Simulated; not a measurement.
# Co(0001) / 2 layers graphene / Co(0001) under bias, part 3 of 3

How does Co(0001) / 2 layers graphene / Co(0001) conduct as the bias rises, and where does the voltage fall?

unnamed code; plane-wave DFT, PBE+D3(BJ), PAW files, collinear spin; relaxation of a short slab with its lowest layers held; PAW set soft_1 (the session's first sound run).

So far. Step 2 (Relaxing the junction's middle): The largest force component on a free atom ends at 0.024 eV/Å, under the tolerance of 0.03, after 7 steps. Step 3 (The bias sweep): The biased cycles converged, and the potential of a lead differs from one period to the next by at most 22 meV, within some hundredths of an eV as wanted.

## Step 5: The sweep with antiparallel moments

The upper electrode's moments are turned round and all else is kept, so that majority electrons of one side must enter minority states of the other.

This step: plane-wave DFT, PBE, PAW files, collinear spin; density and current solved under bias between two reservoirs (Landauer), middle relaxed in a short slab, bulk layers laid on; PAW set soft_1.

File input.yaml:

```yaml
crystal:
  lattice:
    - [2.5054, 0.0, 0.0]
    - [-1.2527, 2.1697400466, 0.0]
    - [0.0, 0.0, 68.1839693499]
  atoms:
    - { symbol: Co, position: [0.0, 0.0, 0.1026634276], spin: 2.0 }
    - { symbol: Co, position: [0.3333333333, 0.6666666667, 0.1326506815], spin: 2.0 }
    - { symbol: Co, position: [0.0, 0.0, 0.1626379354], spin: 2.0 }
    - { symbol: Co, position: [0.3333333333, 0.6666666667, 0.1926251893], spin: 2.0 }
    - { symbol: Co, position: [0.0, 0.0, 0.2226124431], spin: 2.0 }
    - { symbol: Co, position: [0.3333333333, 0.6666666667, 0.252599697], spin: 2.0 }
    - { symbol: Co, position: [0.0, 0.0, 0.2825869509], spin: 2.0 }
    - { symbol: Co, position: [0.3333333333, 0.6666666667, 0.3125742048], spin: 2.0 }
    - { symbol: Co, position: [0.0, 0.0, 0.3425614587], spin: 2.0 }
    - { symbol: Co, position: [0.3333333333, 0.6666666667, 0.3725487126], spin: 2.0 }
    - { symbol: Co, position: [0.0, 0.0, 0.4025359665], spin: 2.0 }
    - { symbol: Co, position: [0.3333333333, 0.6666666667, 0.4318924104], spin: 2.0 }
    - { symbol: Co, position: [0.0, 0.0, 0.4601616787], spin: 2.0 }
    - { symbol: C, position: [0.0, 0.0, 0.4909166502] }
    - { symbol: C, position: [0.3333333333, 0.6666666667, 0.4906040346] }
    - { symbol: C, position: [0.0, 0.0, 0.5384282483] }
    - { symbol: C, position: [0.6666666667, 0.3333333333, 0.5387102871] }
    - { symbol: Co, position: [0.0, 0.0, 0.5691764097], spin: -2.0 }
    - { symbol: Co, position: [0.3333333333, 0.6666666667, 0.5974640335], spin: -2.0 }
    - { symbol: Co, position: [0.0, 0.0, 0.6274512874], spin: -2.0 }
    - { symbol: Co, position: [0.3333333333, 0.6666666667, 0.6574385413], spin: -2.0 }
    - { symbol: Co, position: [0.0, 0.0, 0.6874257952], spin: -2.0 }
    - { symbol: Co, position: [0.3333333333, 0.6666666667, 0.7174130491], spin: -2.0 }
    - { symbol: Co, position: [0.0, 0.0, 0.747400303], spin: -2.0 }
    - { symbol: Co, position: [0.3333333333, 0.6666666667, 0.7773875569], spin: -2.0 }
    - { symbol: Co, position: [0.0, 0.0, 0.8073748107], spin: -2.0 }
    - { symbol: Co, position: [0.3333333333, 0.6666666667, 0.8373620646], spin: -2.0 }
    - { symbol: Co, position: [0.0, 0.0, 0.8673493185], spin: -2.0 }
    - { symbol: Co, position: [0.3333333333, 0.6666666667, 0.8973365724], spin: -2.0 }
magnetization:
  spin_polarized: true
kpoints:
  mp_grid: { grid: [9, 9, 1] }
hamiltonian:
  xc: pbe
  pseudopotentials: { kind: paw, paw: { folder: soft_1 } }
scf:
  occupations: { method: fermi_dirac, width: 0.1 }
  max_iter: 80
output:
  current_voltage:
    leads: [[4, 6], [23, 25]]
    bias: [0.25, 0.5, 1.0]
    kmesh: [24, 24]
    de: 0.036
    electrode_ends: [12, 17]
  write_potential: true
  write_density: true
  volumetric_format: npy
```

Launch:

```bash
$ dft run input.yaml --threads 4 --pin off --max-ram 15360MiB --backend cpu --events-out ev --progress --plain --runs-dir out
```

Numbers of over 12 decimals in the logs are rounded to 6 here.

What it wrote:

```text
[...]
Crystal: 29 atoms, lattice volume = 370.653 Å³
Basis set: ecut = 420 eV, 7193 PW (Γ)
Bands: 295, of which v1, the nominal top of the filled ones, is band 221 counted from 1 (220 counted from 0)
Symmetry: 6 space group operations
[...]
k-points: 12 of 81 (time reversal used)
[...]
Starting moments: Σ|m| = 50 μB on 25 of 29 sites
[...]
SCF iter   1: F=—  HF=-129147.105677 eV  |F-HF|=—  |Δ(HF+E_count)|=         —  Δρ=4.62e-2 (↑4.62e-2 ↓4.62e-2)  dr2=4.74e1  dr2_m=9.81e-1  M=1.643 μB ∫|m|=45.521 μB  β_m=0.30  ethr=3.10e-3  ⟨swp⟩=6.3  Hψ=28428  notcnv=0  defer=516
[...]
SCF iter  17: F=-129155.018973 eV  HF=-129155.018973 eV  |F-HF|=1.23e-8  |Δ(HF+E_count)|=  9.17e-10  Δρ=1.21e-6 (↑1.21e-6 ↓1.13e-6)  dr2=1.37e-8  dr2_m=1.54e-9  M=1.589 μB ∫|m|=43.916 μB  ethr=7.88e-12  ⟨swp⟩=11.3  Hψ=38849  notcnv=0
SCF 1 converged in 17 iterations: F = -129155.018973 eV  dr2 = 1.37e-8
[...]
bias +0 V, iteration  1: dr2 1.51e-1 eV, mean Fermi level 13.6425 eV
bias +0 V, iteration  2: dr2 6.44e-2 eV, mean Fermi level 13.6440 eV
bias +0 V, iteration  3: dr2 8.33e-3 eV, mean Fermi level 13.6427 eV
bias +0 V, iteration  4: dr2 1.90e-3 eV, mean Fermi level 13.6461 eV
bias +0 V, iteration  5: dr2 9.02e-4 eV, mean Fermi level 13.6440 eV
bias +0 V, iteration  6: dr2 3.51e-4 eV, mean Fermi level 13.6434 eV
bias +0 V, iteration  7: dr2 1.07e-4 eV, mean Fermi level 13.6437 eV
bias +0 V, iteration  8: dr2 3.58e-5 eV, mean Fermi level 13.6443 eV
bias +0 V, iteration  9: dr2 1.29e-5 eV, mean Fermi level 13.6445 eV
bias +0 V, iteration 10: dr2 4.96e-6 eV, mean Fermi level 13.6445 eV
bias +0 V, iteration 11: dr2 1.68e-6 eV, mean Fermi level 13.6446 eV
bias +0 V, iteration 12: dr2 4.78e-7 eV, mean Fermi level 13.6446 eV
bias +0 V, iteration 13: dr2 2.90e-7 eV, mean Fermi level 13.6446 eV
bias +0 V, iteration 14: dr2 7.16e-8 eV, mean Fermi level 13.6446 eV
bias +0.25 V, iteration  1: dr2 3.25e2 eV, mean Fermi level 13.6388 eV
bias +0.25 V, iteration  2: dr2 1.35e2 eV, mean Fermi level 13.6425 eV
bias +0.25 V, iteration  3: dr2 4.15e-1 eV, mean Fermi level 13.6402 eV
bias +0.25 V, iteration  4: dr2 1.29e-1 eV, mean Fermi level 13.6399 eV
bias +0.25 V, iteration  5: dr2 6.36e-2 eV, mean Fermi level 13.6433 eV
bias +0.25 V, iteration  6: dr2 2.49e-2 eV, mean Fermi level 13.6410 eV
bias +0.25 V, iteration  7: dr2 9.22e-3 eV, mean Fermi level 13.6417 eV
bias +0.25 V, iteration  8: dr2 4.84e-3 eV, mean Fermi level 13.6402 eV
bias +0.25 V, iteration  9: dr2 4.56e-3 eV, mean Fermi level 13.6415 eV
bias +0.25 V, iteration 10: dr2 4.20e-3 eV, mean Fermi level 13.6406 eV
bias +0.25 V, iteration 11: dr2 2.68e-4 eV, mean Fermi level 13.6408 eV
bias +0.25 V, iteration 12: dr2 3.17e-5 eV, mean Fermi level 13.6407 eV
bias +0.25 V, iteration 13: dr2 1.02e-4 eV, mean Fermi level 13.6409 eV
bias +0.25 V, iteration 14: dr2 7.64e-6 eV, mean Fermi level 13.6408 eV
bias +0.25 V, iteration 15: dr2 4.24e-6 eV, mean Fermi level 13.6408 eV
bias +0.25 V, iteration 16: dr2 2.86e-7 eV, mean Fermi level 13.6408 eV
bias +0.25 V, iteration 17: dr2 9.76e-7 eV, mean Fermi level 13.6408 eV
bias +0.25 V, iteration 18: dr2 1.92e-7 eV, mean Fermi level 13.6408 eV
bias +0.25 V, iteration 19: dr2 3.97e-8 eV, mean Fermi level 13.6408 eV
bias +0.5 V, iteration  1: dr2 1.41e-4 eV, mean Fermi level 13.6370 eV
bias +0.5 V, iteration  2: dr2 2.59e-4 eV, mean Fermi level 13.6369 eV
bias +0.5 V, iteration  3: dr2 2.37e-4 eV, mean Fermi level 13.6369 eV
bias +0.5 V, iteration  4: dr2 8.91e-5 eV, mean Fermi level 13.6369 eV
bias +0.5 V, iteration  5: dr2 3.91e-6 eV, mean Fermi level 13.6369 eV
bias +0.5 V, iteration  6: dr2 6.54e-7 eV, mean Fermi level 13.6369 eV
bias +0.5 V, iteration  7: dr2 1.39e-7 eV, mean Fermi level 13.6369 eV
[...]
bias +1 V, iteration  3: dr2 1.35e-3 eV, mean Fermi level 13.6288 eV
bias +1 V, iteration  4: dr2 2.26e-3 eV, mean Fermi level 13.6288 eV
bias +1 V, iteration  5: dr2 3.08e-3 eV, mean Fermi level 13.6289 eV
bias +1 V, iteration  6: dr2 6.78e-4 eV, mean Fermi level 13.6288 eV
bias +1 V, iteration  7: dr2 3.87e-5 eV, mean Fermi level 13.6289 eV
bias +1 V, iteration  8: dr2 8.26e-6 eV, mean Fermi level 13.6288 eV
bias +1 V, iteration  9: dr2 1.53e-5 eV, mean Fermi level 13.6288 eV
bias +1 V, iteration 10: dr2 2.20e-6 eV, mean Fermi level 13.6288 eV
bias +1 V, iteration 11: dr2 6.26e-7 eV, mean Fermi level 13.6288 eV
bias +1 V, iteration 12: dr2 5.07e-7 eV, mean Fermi level 13.6288 eV
bias +1 V, iteration 13: dr2 2.47e-7 eV, mean Fermi level 13.6288 eV
bias +1 V, iteration 14: dr2 1.70e-8 eV, mean Fermi level 13.6288 eV
transmission: 492 of 4880 steps passed
transmission: 980 of 4880 steps passed
[...]
transmission: 4880 of 4880 steps passed
[...]
SCF converged after 17 iterations
Magnetization: 1.5887 μB (221.2944 up, 219.7056 down)
Absolute magnetization: 43.9650 μB (∫|ρ↑−ρ↓|, with the PAW one-centre terms)
[...]
Per-site moments (μB) at R_I (Å): [(1.770606, 1.033141), (1.689083, 1.033141), (1.650292, 1.033141), (1.658941, 1.033141), (1.654843, 1.033141), (1.652458, 1.033141), (1.656509, 1.033141), (1.659927, 1.033141), (1.653938, 1.033141), (1.661122, 1.033141), (1.642602, 1.018708), (1.620938, 0.994086), (1.515060, 0.865011), (-0.031259, 0.596743), (0.031680, 0.596743), (0.028139, 0.596731), (-0.027448, 0.596731), (-1.525500, 0.864819), (-1.625616, 0.994499), (-1.648933, 1.033141), (-1.656152, 1.033141), (-1.653752, 1.033141), (-1.654416, 1.033141), (-1.652553, 1.033141), (-1.649496, 1.033141), (-1.655458, 1.033141), (-1.647848, 1.033141), (-1.685594, 1.033141), (-1.767938, 1.033141)]
Free energy (F): -129155.018973 eV
[...]
Internal energy: -129154.201403 eV  (E = F + TS)
E sigma→0 (E₀):  -129154.610188 eV
Entropy (-TS):   -0.817570 eV (-28.192 meV/atom)
Fermi energy:    13.639839 eV
[...]
--- Band table (eV; the first three rows and the last of 24) ---
  k-point 0 ↑: bands = [... 217 lower, 12.7569, 12.7645, 12.7645, 12.7789, 12.7789, 12.8418, 12.8418, 12.9211, ... 70 higher]
  k-point 1 ↑: bands = [... 217 lower, 12.8429, 12.8430, 12.8820, 12.9022, 12.9194, 12.9344, 12.9566, 13.0184, ... 70 higher]
  k-point 2 ↑: bands = [... 217 lower, 13.0618, 13.0738, 13.0776, 13.1289, 13.2014, 13.2842, 13.3711, 13.4333, ... 70 higher]
  k-point 11 ↓: bands = [... 217 lower, 14.0355, 14.1707, 14.2693, 14.3756, 14.4661, 14.4930, 14.5027, 14.5212, ... 70 higher]
--- Current–voltage curve ---
[...]
electrodes : end at 31.38 and 38.81 Å
  density    : 315 bands, filled at a thermal energy of 1.000e-1 eV; current at 300 K
[...]
+0.25     1.0493e-7           1.2926e-7            1.0489e-7      4.8839e-10     +0.248           3.72e-3           21.5   19
[...]
At 0 V the conductance is 3.8995e-7 S, 7.1734e12 S/m².
```

The job ended after 46 min (4 threads of Arm Neoverse V1, shared host; peak memory 4.2 GiB).

This step gave:

```yaml
free_energy: -129155.0190 eV
energy_at_zero_smearing: -129154.6102 eV
magnetization: 1.589 μB
absolute_magnetization: 43.97 μB
conductance_at_0_v: 7.17e12 S/m²
conductance_at_0_v_per_cell: 0.005033 G₀
current_at_0p25_v: 1.05e-7 A
voltage_drop_at_0p25_v: 0.2479 V
current_at_0p5_v: 2.52e-7 A
voltage_drop_at_0p5_v: 0.4958 V
current_at_1_v: 9.57e-7 A
voltage_drop_at_1_v: 0.9881 V
i_v_at_the_lowest_positive_bias_per_cell: 0.005417 G₀
```

Cell area 5.436 Å². Current through one cell against bias:

```
bias (V)  I (μA)  current ampere up (μA)  current_ampere down (μA)
   0.000       0                       0                         0
   0.250   0.105                  0.0534                    0.0515
   0.500   0.252                   0.140                     0.112
   1.000   0.957                   0.584                     0.373
```

Curves for up to five of the biases; the window between the two Fermi levels is ±V/2. Transmission per spin, zone mean, spin up against energy, zero at the mean Fermi level; read off at these points:

```
energy (eV)      0 V   0.25 V    0.5 V      1 V
     -0.792        -        -        -  0.00755
     -0.720        -        -        -  0.00699
     -0.648        -        -        -  0.00819
     -0.540        -        -   0.0133  0.00624
     -0.468        -        -   0.0182  0.00777
     -0.396        -  0.00207   0.0171  0.00862
     -0.324        -  0.00331  0.00636   0.0111
     -0.252  0.00407  0.00505  0.00401   0.0164
     -0.216  0.00457  0.00493  0.00412   0.0171
     -0.144  0.00421  0.00506  0.00649   0.0169
     -0.072  0.00467  0.00490  0.00571   0.0121
      0.000  0.00456  0.00597  0.00602   0.0119
      0.072  0.00486  0.00625  0.00809   0.0137
      0.144  0.00646  0.00632  0.00875   0.0151
      0.252  0.00644   0.0105   0.0131   0.0166
      0.324        -  0.00996   0.0153   0.0194
      0.396        -   0.0144   0.0210   0.0205
      0.468        -        -   0.0157   0.0201
      0.540        -        -   0.0166   0.0206
      0.648        -        -        -   0.0199
      0.720        -        -        -   0.0167
      0.792        -        -        -   0.0178
```

Curves for up to five of the biases; the window between the two Fermi levels is ±V/2. Table of transmission per spin, zone mean, spin down by energy, zero at the mean Fermi level; read off at these points:

```
energy (eV)      0 V   0.25 V    0.5 V      1 V
     -0.792        -        -        -  0.00776
     -0.720        -        -        -  0.00804
     -0.648        -        -        -  0.00891
     -0.612        -        -        -   0.0111
     -0.540        -        -   0.0118   0.0117
     -0.468        -        -  0.00951   0.0162
     -0.396        -  0.00567  0.00982  0.00994
     -0.360        -  0.00334  0.00702   0.0119
     -0.288  0.00553  0.00427  0.00725   0.0121
     -0.252  0.00696  0.00507  0.00584  0.00955
     -0.216  0.00585  0.00429  0.00340   0.0124
     -0.144  0.00487  0.00658  0.00421   0.0108
     -0.108  0.00492  0.00537  0.00439   0.0109
     -0.072  0.00594  0.00566  0.00524   0.0145
     -0.036  0.00529  0.00460  0.00544  0.00890
      0.000  0.00510  0.00474  0.00676  0.00720
      0.036  0.00573  0.00472  0.00589  0.00748
      0.108  0.00725  0.00517  0.00611  0.00799
      0.144  0.00885  0.00618  0.00636  0.00710
      0.216  0.00677  0.00826  0.00639  0.00800
      0.288   0.0109  0.00970  0.00749  0.00738
      0.360        -  0.00815  0.00952  0.00678
      0.396        -   0.0102   0.0117  0.00762
      0.468        -        -  0.00773  0.00734
      0.540        -        -   0.0120  0.00925
      0.612        -        -        -   0.0113
      0.648        -        -        -   0.0135
      0.720        -        -        -  0.00927
      0.792        -        -        -   0.0137
```

The open channels of the leads at 0 V, zone mean by energy, zero at the Fermi level:

```
energy (eV)  channels left up  channels_left down  channels right up  channels_right down
     -0.288             0.533                1.23               1.23                0.533
     -0.252             0.531                1.26               1.26                0.531
     -0.216             0.531                1.29               1.29                0.531
     -0.180             0.594                1.24               1.26                0.573
     -0.144             0.562                1.27               1.29                0.562
     -0.108             0.583                1.28               1.28                0.583
     -0.072             0.583                1.24               1.23                0.583
     -0.036             0.583                1.32               1.30                0.583
      0.000             0.583                1.28               1.28                0.583
      0.036             0.583                1.32               1.32                0.583
      0.072             0.573                1.28               1.28                0.573
      0.108             0.573                1.31               1.31                0.573
      0.144             0.562                1.31               1.31                0.562
      0.180             0.542                1.26               1.26                0.542
      0.216             0.562                1.22               1.22                0.562
      0.252             0.604                1.24               1.24                0.604
      0.288             0.604                1.20               1.20                0.604
```

Table of Hartree potential energy less that at 0 V, planar mean by z:

```
z (Å)  0.25 V (eV)  0.5 V (eV)  1 V (eV)
  0.0      -0.0033     -0.0066   -0.0177
  2.5       0.0558       0.112     0.222
  5.0        0.111       0.223     0.445
  7.5        0.121       0.242     0.484
 10.0        0.121       0.242     0.484
 12.5        0.121       0.242     0.484
 15.0        0.121       0.242     0.483
 17.5        0.120       0.241     0.481
 20.0        0.120       0.240     0.479
 22.5        0.120       0.240     0.478
 25.0        0.120       0.241     0.479
 27.5        0.120       0.241     0.478
 30.0        0.118       0.237     0.469
 32.5        0.110       0.221     0.438
 35.0      0.00726      0.0178    0.0493
 37.5       -0.115      -0.232    -0.449
 40.0       -0.125      -0.252    -0.501
 42.5       -0.128      -0.255    -0.507
 45.0       -0.128      -0.256    -0.510
 47.5       -0.127      -0.255    -0.508
 50.0       -0.128      -0.255    -0.508
 52.5       -0.128      -0.256    -0.511
 55.0       -0.129      -0.258    -0.515
 57.5       -0.129      -0.258    -0.515
 60.0       -0.129      -0.258    -0.514
 62.5       -0.127      -0.255    -0.514
 65.0      -0.0780      -0.156    -0.322
 67.5      -0.0194     -0.0389   -0.0832
```

The conductance at 0 V is 7.2e12 S/m², 58 % under the 1.7e13 S/m² of the last finished run.

## Step 6: Differences of the sweep

This step: plane-wave DFT, PBE, PAW files, collinear spin; density and current solved under bias between two reservoirs (Landauer), differences of the sweep; PAW set soft_1.

Table of dI/dV by differences by bias:

```
bias (V)  dI/dV by differences (G0 a cell)
   0.125                           0.00542
   0.375                           0.00759
   0.750                            0.0182
```

## Step 7: Magnetoresistance at zero bias

This step: plane-wave DFT, PBE, PAW files, collinear spin; density and current solved under bias between two reservoirs (Landauer), middle relaxed in a short slab, bulk layers laid on; (parallel - antiparallel) / antiparallel; PAW set soft_1.

This step gave:

- parallel: 1.69e13
- antiparallel: 7.17e12
- tunnel magnetoresistance: 135.7 %

The parallel state passes 2.36 times what the antiparallel one does.

## Step 8: Magnetoresistance at 0.5 V

Numbers from this step:

| Property | Result |
| --- | --- |
| parallel | 4.00e-7 |
| antiparallel | 2.52e-7 |
| tunnel magnetoresistance | 58.66 % |

The parallel state passes 1.59 times what the antiparallel one does.

## Step 9: Magnetoresistance at 1 V

This step gave:

```yaml
parallel: 7.92e-7
antiparallel: 9.57e-7
tunnel_magnetoresistance: -17.25 %
```

The parallel state passes 0.827 times what the antiparallel one does.

## Step 10: Outcome

| Quantity | Value |
| --- | --- |
| conductance at 0 V, parallel moments | 1.7e13 S/m² |
| current density at 0.25 V, parallel moments | 3.90e12 A/m² |
| current density at 0.5 V, parallel moments | 7.35e12 A/m² |
| current density at 1 V, parallel moments | 1.46e13 A/m² |
| voltage drop at 1 V, parallel moments | 0.993 V |
| tunnel magnetoresistance (at zero bias) | 136 % |
| tunnel magnetoresistance (of the current at 0.5 V) | 58.7 % |
| tunnel magnetoresistance (of the current at 1 V) | -17.3 % |

What this shows: With parallel moments the junction passes 1.5e13 A/m² at 1 V and has a conductance of 1.7e13 S/m² at 0 V; the magnetoresistance at zero bias is 136 %. With 0.012 G0 per surface cell the junction is in the tunnelling regime. 99.3 % of the bias falls between the cuts in the two leads at 1 V, the rest at the reservoirs. I/V changes by a factor of 0.93 from 0.25 to 1 V: the curve is close to ohmic. On every other k-point the current of the parallel run differs by up to 6.5 % (at 0.25 V), a sign, though no proof, that the mesh serves. On every other k-point the current of the antiparallel run differs by up to 23 % (at 0.25 V), so the mesh isn't converged. There the estimate for unresolved edges and levels reaches 0.58 times the current. The magnetoresistance goes from 136 % at zero bias to -17 % at the largest bias, changing sign. Spin flips, magnons and disorder, which lower it in experiments, are absent. Near the Fermi level graphene has states only about the K points; elsewhere in the zone it is a barrier, so the current depends on which wavevectors the leads offer. One magnetic start was tried for each arrangement, and the two spins conduct in parallel without mixing. The graphene is strained by 1.8 % in plane.

[Logs are printed without paths, hosts, clocks, repeated set-up lines and the standing remarks that a program may print on its own settings, such as how far it seeks lower states.]

[Hosts, paths, dates, database ids (printed as entryN), source tags and the programs' standing remarks are cut or masked in the printed files.]
